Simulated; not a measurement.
# The stack of 1T-HfS2 under 2H-NbSeTe, upper layer turned by 180° between two gates, part 2 of 3

How do the bands of the stack of 1T-HfS2 under 2H-NbSeTe, upper layer turned by 180° follow a displacement field between two gates?

Plane-wave DFT, PBEsol-D3(BJ), built-in PAW (the session's first sound run).

So far. Step 2 (Relaxing the slab): The lattice constant a goes from 3.663 to 3.519 Å.

**3. Gated layer, displacement field 0, start network**

The slab is cut off from its images along the normal. Two sheets of opposite charge stand for the gates, so the stack stays neutral in a displacement field; barriers ahead of the sheets keep electrons from leaking to them. The uncharged case sets the zero.

The cell differs from the one that the last finished run ended in (c 50.953 → 49.395 Å).

File input.yaml:

```yaml
crystal:
  lattice:
    - [3.5185638657, 0.0, 0.0]
    - [-1.7592819328, 3.0471656925, 0.0]
    - [0.0, 0.0, 49.3947360553]
  atoms:
    - { symbol: S, position: [0.6666666667, 0.3333333333, 0.4049014449] }
    - { symbol: Hf, position: [0.0, 0.0, 0.4347597288] }
    - { symbol: S, position: [0.3333333333, 0.6666666667, 0.4647537002] }
    - { symbol: Te, position: [0.0, 0.0, 0.524536709] }
    - { symbol: Nb, position: [0.3333333333, 0.6666666667, 0.5630847427] }
    - { symbol: Se, position: [0.0, 0.0, 0.5950985551] }
  periodic: [true, true, false]
  symmetry: { detect: true }
kpoints:
  mp_grid: { grid: [24, 24, 1] }
  band_path:
    path: [[0, 0, 0], [0.5, 0, 0], [0.33333333, 0.33333333, 0], [0, 0, 0]]
    npoints: 16
hamiltonian:
  xc: pbesol
  dispersion: d3bj
scf:
  occupations: { method: fermi_dirac, width: 0.05 }
  convergence: { dr2_threshold: 1.0e-10 }
output:
  forces: true
  eigenvalues: true
  dos: { projected: true, e_range: [-3, 3], de: 0.01 }
  write_potential: true
  write_density: true
  volumetric_format: npy
  elf: true
external_charges:
  - { charge: 0, barrier: 10, axis: 3, height: 31.895, sigma: 0.25 }
  - { charge: 0, barrier: 10, axis: 3, height: 17.5, sigma: 0.25 }
```

Run with:

```console
> dft run input.yaml --threads 4 --pin off --max-ram 12288MiB --backend cpu --events-out ev --progress --plain --runs-dir out
```

Numbers of over 12 decimals in the logs are rounded to 6 here.

The program printed:

```text
[...]
Crystal: 6 atoms, lattice volume = 529.593 Å³
Basis set: ecut = 420 eV, 10263 PW (Γ), exchange–correlation on 48×48×720 points (8 copies of the dense FFT grid, shifted against one another)
Bands: 50, of which v1, the nominal top of the filled ones, is band 42 counted from 1 (41 counted from 0)
Symmetry: 6 space group operations
[...]
k-points: 61 of 576 (time reversal used)
[...]
SCF iter   1: F=—  HF=-34197.526331 eV  |F-HF|=—  |Δ(HF+E_count)|=         —  Δρ=2.86e-3  dr2=1.60e-1  ethr=1.77e-3  ⟨swp⟩=18.3  Hψ=22674  notcnv=0  defer=21
[...]
SCF iter  16: F=-34197.503542 eV  HF=-34197.503542 eV  |F-HF|=2.04e-9  |Δ(HF+E_count)|=  9.90e-10  Δρ=6.77e-8  dr2=3.23e-11  ethr=1.00e-12  ⟨swp⟩=23.7  Hψ=29596  notcnv=0
SCF 1 converged in 16 iterations: F = -34197.503542 eV  dr2 = 3.23e-11
[...]
NSCF: frozen V_eff on 49 k-points
[...]
SCF converged after 16 iterations
Free energy (F): -34197.503542 eV
[...]
Internal energy: -34197.472892 eV  (E = F + TS)
E sigma→0 (E₀):  -34197.488217 eV
Entropy (-TS):   -0.030651 eV (-5.108 meV/atom)
Fermi energy:    -5.160087 eV
[...]
--- Forces (eV/Å), atoms and charges each counted from 1 ---
  atom   1  S     -0.00000000     0.00000000     0.07913970
  atom   2  Hf    -0.00000000    -0.00000000     0.00895471
  atom   3  S      0.00000000    -0.00000000    -0.00138584
  atom   4  Te    -0.00000000     0.00000000    -0.00332464
  atom   5  Nb    -0.00000000     0.00000000     0.00145395
  atom   6  Se    -0.00000000     0.00000000    -0.12298216
  external charge   1     0.00000000     0.00000000     0.12574447
  external charge   2     0.00000000     0.00000000    -0.08760057
  max |Σ_I F_I| component, the external charges' with the atoms': 3.71e-7 eV/Å
--- Band table (eV; the first three rows and the last of 61) ---
  k-point 0: bands = [... 38 lower, -5.9350, -5.5808, -5.5808, -4.5755, -3.9722, -3.9722, -3.3282, -2.1656, ... 4 higher]
  k-point 1: bands = [... 38 lower, -6.0015, -5.6104, -5.5824, -4.5897, -3.9514, -3.8925, -3.2837, -2.2212, ... 4 higher]
  k-point 2: bands = [... 38 lower, -6.1589, -5.6886, -5.5963, -4.6390, -3.9621, -3.6865, -3.1515, -2.3401, ... 4 higher]
  k-point 60: bands = [... 38 lower, -7.9148, -7.5678, -6.6256, -4.7655, -3.3453, -3.0434, -2.6525, -2.4682, ... 4 higher]
```

Run time: 2 min. Hardware: 4 threads of Arm Neoverse V1, shared host; peak memory 1.9 GiB; 7.7 min of CPU time.

The column dr2 measures how far the density is from self-consistency, as an energy; F and HF (Harris–Foulkes) agree once it is small.

Numbers from this step:

* energy at zero smearing: -34197.4882 eV
* potential beyond the upper barrier and gate, less the barrier, from the Fermi level: 5.090 eV

Running mean over a fixed 2.6 Å (it still follows the layers) of the planar mean; beyond a gate it holds the 10 eV model barrier. Table of electron's electrostatic potential energy less the Fermi level by z:

| z (Å) | electron's electrostatic potential energy less the Fermi level (eV) |
| --- | --- |
| 4 | 15.2 |
| 6 | 15.2 |
| 8 | 15.2 |
| 10 | 15.2 |
| 12 | 15.2 |
| 14 | 15.2 |
| 16 | 15.1 |
| 18 | 7.79 |
| 20 | -4.20 |
| 22 | -8.36 |
| 24 | -0.435 |
| 26 | -2.27 |
| 28 | -8.46 |
| 30 | -0.190 |
| 32 | 10.4 |
| 34 | 15.1 |
| 36 | 15.1 |
| 38 | 15.1 |
| 40 | 15.1 |
| 42 | 15.1 |
| 44 | 15.1 |

The density of states has structure finer than the step of the table below, so its rows give means over 0.2 eV, whole bins alone (the curve runs from -3 to 1.99 eV). Peaks (eV: height): -2.61: 7.34, -2.40: 9.65, -2.34: 8.34, -2.11: 8.68, -1.92: 8.52, -1.38: 8.56, -0.07: 5.61.

Table of density of states by energy, zero at the Fermi level; means over each step:

| energy (eV) | density of states (states/eV a cell) |
| --- | --- |
| -2.8 | 2.84 |
| -2.6 | 5.72 |
| -2.4 | 7.04 |
| -2.2 | 5.89 |
| -2.0 | 5.86 |
| -1.8 | 3.11 |
| -1.6 | 2.44 |
| -1.4 | 5.48 |
| -1.2 | 4.33 |
| -1.0 | 3.61 |
| -0.8 | 3.02 |
| -0.6 | 2.24 |
| -0.4 | 1.59 |
| -0.2 | 2.08 |
| 0.0 | 3.96 |
| 0.2 | 2.88 |
| 0.4 | 1.90 |
| 0.6 | 1.36 |
| 0.8 | 1.20 |
| 1.0 | 1.39 |
| 1.2 | 2.31 |
| 1.4 | 1.40 |
| 1.6 | 1.42 |
| 1.8 | 2.21 |

Projected DOS per atom over height of the atomic layer and energy from the Fermi level. Layers: S Hf S Te Nb Se from below.

Ten even steps from '_' (0.00 states/eV) to '@' (2.23 states/eV), each cell a mean:
```
__==____--__
__==________
__==________
__##________
__==________
__--________
__--____..__
__::____++..
__..__..@@::
______..%%::
______::--..
______====..
______++==..
..__..**----
..__::@@==++
--__--::....
--__--......
++..++..++==
**..**--====
++..++==++##
==..--::--++
--..::....::
```
Columns: height of the atomic layer (Å) from 20 to 29.4 (not evenly spaced); rows upwards: energy from the Fermi level (eV) from -2.98 to 1.97.

The electronic bands at the labelled points (eV, zero at the Fermi level):

| point | band 38 | band 39 | band 40 | band 41 | band 42 | band 43 | band 44 | band 45 |
| --- | --- | --- | --- | --- | --- | --- | --- | --- |
| Γ | -0.77 | -0.77 | -0.42 | -0.42 | 0.58 | 1.19 | 1.19 | 1.83 |
| halfway | -1.75 | -1.61 | -1.01 | -0.72 | -0.15 | 0.62 | 2.16 | 2.50 |
| M | -2.37 | -1.86 | -1.41 | -0.39 | -0.34 | 0.07 | 2.38 | 2.65 |
| halfway | -2.62 | -2.41 | -1.94 | -1.37 | 0.16 | 1.04 | 2.22 | 2.84 |
| K | -2.93 | -2.75 | -2.41 | -1.47 | 0.39 | 1.81 | 2.12 | 2.51 |
| halfway | -2.39 | -1.65 | -1.27 | -0.82 | -0.04 | 1.37 | 1.62 | 2.12 |
| Γ | -0.77 | -0.77 | -0.42 | -0.42 | 0.58 | 1.19 | 1.19 | 1.83 |

Force by atom:

| atom | x (eV/Å) | y (eV/Å) | z (eV/Å) | size |
| --- | --- | --- | --- | --- |
| S1 | 0.000 | 0.000 | 0.079 | 0.079 |
| Hf2 | 0.000 | 0.000 | 0.009 | 0.009 |
| S3 | 0.000 | 0.000 | -0.001 | 0.001 |
| Te4 | 0.000 | 0.000 | -0.003 | 0.003 |
| Nb5 | 0.000 | 0.000 | 0.001 | 0.001 |
| Se6 | 0.000 | 0.000 | -0.123 | 0.123 |

Valence density in the ca plane at fractional y = 1.000, with atoms of Hf and Te and Se within 0.2 Å of it. It is the smooth field of the valence electrons, not physical close to the nuclei.

Values in e/Å³, 5 rows by 16 columns, each cell a mean:
```
 0  0  0  0  0  0  0  0  7  7  0  0  1  6  1  0
 0  0  0  0  0  0  0  0  0  0  0  0  0  0  0  0
 0  0  0  0  0  0  0  0  0  0  0  0  0  0  0  0
 0  0  0  0  0  0  0  0  1  1  0  0  0  1  0  0
 0  0  0  0  0  0  0  0 11 10  0  0  1  9  1  0
```
Columns run along c (16.0 Å, from fractional 0.26 to 0.58 of the cell), rows up along a (3.5 Å). Atoms in or near the plane, at fractional coordinates: Hf at (0.43, 0.00), Te at (0.52, 0.00).

Electrostatic potential energy in the ca plane at fractional y = 1.000, with atoms of Hf and Te and Se within 0.2 Å of it. With pseudopotentials it is smooth inside the atoms' cores, unlike the true potential.

Ten even steps from '0' (-39 eV) to '9' (10 eV), each cell a mean:
```
77765100004677776379953677524543677899999999
77776410035677776434435666642235777899999999
77766654456677777654456666666567777899999999
77666666666667777777776544567777777899999999
77666666666667777777776544567777777899999999
77766665666667777766666655666677777899999999
77776532246677777533346666654346777899999999
77765200015677776358734677633434677899999999
77765100003677776389963677524543677899999999
```
Columns run along c (16.0 Å, from fractional 0.38 to 0.71 of the cell; values clipped at the 3rd and 97th percentile), rows up along a (3.5 Å). Atoms in or near the plane, at fractional coordinates: Hf at (0.43, 0.00), Te at (0.52, 0.00), Se at (0.60, 0.00).

ELF in the ca plane at fractional y = 1.000, with atoms of Hf and Te and Se within 0.2 Å of it. It is the smooth field of the valence electrons, not physical close to the nuclei.

Ten even steps from '0' (0.00) to '9' (0.87), each cell a mean:
```
00111599971010048620035523675379996300000000
12332267631331027754456422688899974100000000
35776311125775113666665311367887631000000000
68898731268987300234442122123332100000000000
68998742368997400122331122112210000000000000
57888521147886202455664211246665310000000000
24564234323553116765566422478888863100000000
01121489851110038741245523687689985200000000
00001699972000158610025423673169996300000000
```
Columns run along c (16.0 Å, from fractional 0.38 to 0.71 of the cell), rows up along a (3.5 Å). Atoms in or near the plane, at fractional coordinates: Hf at (0.43, 0.00), Te at (0.52, 0.00), Se at (0.60, 0.00).

There is no gap.

**4. Gated layer, displacement field 1.81 V/nm**

Changes to input.yaml since step 3:

```diff
@@ -28,3 +28,2 @@
   eigenvalues: true
-  dos: { projected: true, e_range: [-3, 3], de: 0.01 }
   write_potential: true
@@ -32,5 +31,6 @@
   volumetric_format: npy
-  elf: true
 external_charges:
   - { charge: 0, barrier: 10, axis: 3, height: 31.895, sigma: 0.25 }
+  - { charge: -0.010722, axis: 3, height: 33.395, sigma: 0.33 }
   - { charge: 0, barrier: 10, axis: 3, height: 17.5, sigma: 0.25 }
+  - { charge: 0.010722, axis: 3, height: 16.0, sigma: 0.33 }
```

The program printed:

```text
[...]
Crystal: 6 atoms, lattice volume = 529.593 Å³
Basis set: ecut = 420 eV, 10263 PW (Γ), exchange–correlation on 48×48×720 points (8 copies of the dense FFT grid, shifted against one another)
Bands: 50, of which v1, the nominal top of the filled ones, is band 42 counted from 1 (41 counted from 0)
Symmetry: 6 space group operations
[...]
k-points: 61 of 576 (time reversal used)
[...]
SCF iter   1: F=—  HF=-34199.319145 eV  |F-HF|=—  |Δ(HF+E_count)|=         —  Δρ=2.78e-2  dr2=8.34e0  ethr=3.10e-3  ⟨swp⟩=16.4  Hψ=21360  notcnv=0  defer=26
[...]
SCF iter  18: F=-34197.499292 eV  HF=-34197.499292 eV  |F-HF|=1.89e-9  |Δ(HF+E_count)|=   2.14e-9  Δρ=9.51e-8  dr2=8.74e-11  ethr=1.00e-12  ⟨swp⟩=25.6  Hψ=30481  notcnv=0
SCF 1 converged in 18 iterations: F = -34197.499292 eV  dr2 = 8.74e-11
[...]
SCF converged after 18 iterations
Free energy (F): -34197.499292 eV
[...]
Internal energy: -34197.467799 eV  (E = F + TS)
E sigma→0 (E₀):  -34197.483546 eV
Entropy (-TS):   -0.031493 eV (-5.249 meV/atom)
Fermi energy:    -5.132933 eV
[...]
--- Forces (eV/Å), atoms and charges each counted from 1 ---
  atom   1  S     -0.00000000     0.00000000     0.05133343
  atom   2  Hf    -0.00000000    -0.00000000     0.05178085
  atom   3  S      0.00000000    -0.00000000    -0.01338743
  atom   4  Te    -0.00000000     0.00000000    -0.01235564
  atom   5  Nb    -0.00000000     0.00000000     0.02503186
  atom   6  Se    -0.00000000     0.00000000    -0.13115211
  external charge   1     0.00000000     0.00000000     0.12039372
  external charge   2     0.00000000     0.00000000    -0.00097118
  external charge   3     0.00000000     0.00000000    -0.09164106
  external charge   4     0.00000000     0.00000000     0.00096928
  max |Σ_I F_I| component, the external charges' with the atoms': 1.73e-6 eV/Å
--- Band table (eV; the first three rows and the last of 61) ---
  k-point 0: bands = [... 38 lower, -5.9416, -5.5558, -5.5558, -4.5378, -3.9743, -3.9743, -3.3349, -2.1345, ... 4 higher]
  k-point 1: bands = [... 38 lower, -6.0080, -5.5855, -5.5583, -4.5522, -3.9537, -3.8947, -3.2906, -2.1894, ... 4 higher]
  k-point 2: bands = [... 38 lower, -6.1437, -5.6638, -5.5739, -4.6021, -3.9650, -3.6890, -3.1584, -2.3072, ... 4 higher]
  k-point 60: bands = [... 38 lower, -7.8973, -7.5463, -6.5978, -4.7403, -3.3200, -3.0458, -2.6431, -2.4731, ... 4 higher]
```

Run time: 2.1 min. Hardware: 4 threads; peak memory 1.7 GiB; 8.4 min of CPU time.

Numbers from this step:

- energy at zero smearing: -34197.4835 eV
- potential beyond the upper barrier and gate, less the barrier, from the Fermi level: 5.631 eV

Electronic bands along the path, in eV, zero at the Fermi level:

| point | band 38 | band 39 | band 40 | band 41 | band 42 | band 43 | band 44 | band 45 |
| --- | --- | --- | --- | --- | --- | --- | --- | --- |
| Γ | -0.81 | -0.81 | -0.42 | -0.42 | 0.60 | 1.16 | 1.16 | 1.80 |
| halfway | -1.78 | -1.64 | -1.02 | -0.72 | -0.15 | 0.58 | 2.15 | 2.49 |
| M | -2.40 | -1.90 | -1.41 | -0.39 | -0.33 | 0.04 | 2.38 | 2.65 |
| halfway | -2.64 | -2.43 | -1.94 | -1.37 | 0.16 | 1.01 | 2.22 | 2.84 |
| K | -2.98 | -2.76 | -2.41 | -1.46 | 0.39 | 1.81 | 2.09 | 2.49 |
| halfway | -2.40 | -1.68 | -1.28 | -0.82 | -0.03 | 1.34 | 1.59 | 2.11 |
| Γ | -0.81 | -0.81 | -0.42 | -0.42 | 0.60 | 1.16 | 1.16 | 1.80 |

Force by atom:

| atom | x (eV/Å) | y (eV/Å) | z (eV/Å) | size |
| --- | --- | --- | --- | --- |
| S1 | 0.000 | 0.000 | 0.051 | 0.051 |
| Hf2 | 0.000 | 0.000 | 0.052 | 0.052 |
| S3 | 0.000 | 0.000 | -0.013 | 0.013 |
| Te4 | 0.000 | 0.000 | -0.012 | 0.012 |
| Nb5 | 0.000 | 0.000 | 0.025 | 0.025 |
| Se6 | 0.000 | 0.000 | -0.131 | 0.131 |

There is no gap.

Of the bands kept, 1 crosses the Fermi level on this path.

**5. Gated layer, displacement field -1.81 V/nm**

Changes to input.yaml since step 4:

```diff
@@ -33,4 +33,4 @@
   - { charge: 0, barrier: 10, axis: 3, height: 31.895, sigma: 0.25 }
-  - { charge: -0.010722, axis: 3, height: 33.395, sigma: 0.33 }
+  - { charge: 0.010722, axis: 3, height: 33.395, sigma: 0.33 }
   - { charge: 0, barrier: 10, axis: 3, height: 17.5, sigma: 0.25 }
-  - { charge: 0.010722, axis: 3, height: 16.0, sigma: 0.33 }
+  - { charge: -0.010722, axis: 3, height: 16.0, sigma: 0.33 }
```

The program printed:

```text
[...]
Crystal: 6 atoms, lattice volume = 529.593 Å³
Basis set: ecut = 420 eV, 10263 PW (Γ), exchange–correlation on 48×48×720 points (8 copies of the dense FFT grid, shifted against one another)
Bands: 50, of which v1, the nominal top of the filled ones, is band 42 counted from 1 (41 counted from 0)
Symmetry: 6 space group operations
[...]
k-points: 61 of 576 (time reversal used)
[...]
--- Band table (eV; the first three rows and the last of 61) ---
  k-point 0: bands = [... 38 lower, -5.9242, -5.6142, -5.6142, -4.6214, -3.9651, -3.9651, -3.3171, -2.2057, ... 4 higher]
  k-point 1: bands = [... 38 lower, -5.9908, -5.6438, -5.6144, -4.6355, -3.9441, -3.8853, -3.2725, -2.2620, ... 4 higher]
  k-point 2: bands = [... 38 lower, -6.1588, -5.7219, -5.6254, -4.6843, -3.9543, -3.6791, -3.1406, -2.3820, ... 4 higher]
  k-point 60: bands = [... 38 lower, -7.9325, -7.5934, -6.6600, -4.7994, -3.3794, -3.0364, -2.6647, -2.4590, ... 4 higher]
[key lines of the parts left out:]
SCF converged after 18 iterations
Free energy (F): -34197.496265 eV
Fermi energy:    -5.196399 eV
```

The job ended after 2.1 min (4 threads; peak memory 1.7 GiB).

There is no gap.

**6. Gated layer, displacement field 3.62 V/nm**

Changes to input.yaml since step 5:

```diff
@@ -33,4 +33,4 @@
   - { charge: 0, barrier: 10, axis: 3, height: 31.895, sigma: 0.25 }
-  - { charge: 0.010722, axis: 3, height: 33.395, sigma: 0.33 }
+  - { charge: -0.021443, axis: 3, height: 33.395, sigma: 0.33 }
   - { charge: 0, barrier: 10, axis: 3, height: 17.5, sigma: 0.25 }
-  - { charge: -0.010722, axis: 3, height: 16.0, sigma: 0.33 }
+  - { charge: 0.021443, axis: 3, height: 16.0, sigma: 0.33 }
```

The program printed:

```text
[...]
Crystal: 6 atoms, lattice volume = 529.593 Å³
Basis set: ecut = 420 eV, 10263 PW (Γ), exchange–correlation on 48×48×720 points (8 copies of the dense FFT grid, shifted against one another)
Bands: 50, of which v1, the nominal top of the filled ones, is band 42 counted from 1 (41 counted from 0)
Symmetry: 6 space group operations
[...]
k-points: 61 of 576 (time reversal used)
[...]
--- Band table (eV; the first three rows and the last of 61) ---
  k-point 0: bands = [... 38 lower, -5.9467, -5.5362, -5.5362, -4.5054, -3.9744, -3.9744, -3.3402, -2.1090, ... 4 higher]
  k-point 1: bands = [... 38 lower, -6.0130, -5.5659, -5.5392, -4.5200, -3.9541, -3.8950, -3.2960, -2.1634, ... 4 higher]
  k-point 2: bands = [... 38 lower, -6.1312, -5.6444, -5.5561, -4.5705, -3.9661, -3.6895, -3.1640, -2.2802, ... 4 higher]
  k-point 60: bands = [... 38 lower, -7.8808, -7.5278, -6.5742, -4.7206, -3.3002, -3.0464, -2.6357, -2.4766, ... 4 higher]
[key lines of the parts left out:]
SCF converged after 17 iterations
Free energy (F): -34197.483625 eV
Fermi energy:    -5.111531 eV
```

Wall time 2.1 min (4 threads); peak memory 1.7 GiB.

Electronic bands along the path, in eV, zero at the Fermi level:

| point | band 38 | band 39 | band 40 | band 41 | band 42 | band 43 | band 44 | band 45 |
| --- | --- | --- | --- | --- | --- | --- | --- | --- |
| Γ | -0.84 | -0.84 | -0.42 | -0.42 | 0.61 | 1.14 | 1.14 | 1.77 |
| halfway | -1.81 | -1.67 | -1.02 | -0.73 | -0.14 | 0.56 | 2.15 | 2.48 |
| M | -2.40 | -1.93 | -1.41 | -0.39 | -0.33 | 0.01 | 2.38 | 2.65 |
| halfway | -2.67 | -2.44 | -1.94 | -1.37 | 0.17 | 0.98 | 2.22 | 2.83 |
| K | -3.02 | -2.77 | -2.42 | -1.46 | 0.39 | 1.81 | 2.07 | 2.48 |
| halfway | -2.40 | -1.70 | -1.28 | -0.82 | -0.03 | 1.32 | 1.56 | 2.10 |
| Γ | -0.84 | -0.84 | -0.42 | -0.42 | 0.61 | 1.14 | 1.14 | 1.77 |

There is no gap.

Of the bands kept, 1 crosses the Fermi level on this path.

(Continued in part 3 of 3.)

[Logs are printed without paths, hosts, clocks, repeated set-up lines and the standing remarks that a program may print on its own settings, such as how far it seeks lower states.]

[Hosts, paths, dates, database ids (printed as entryN), source tags and the programs' standing remarks are cut or masked in the printed files.]

[Maps of the electrostatic potential energy from the program leave out the sawtooth potential of an applied field or a dipole correction, so their vacuum need not be flat; planar profiles and work functions include it.]
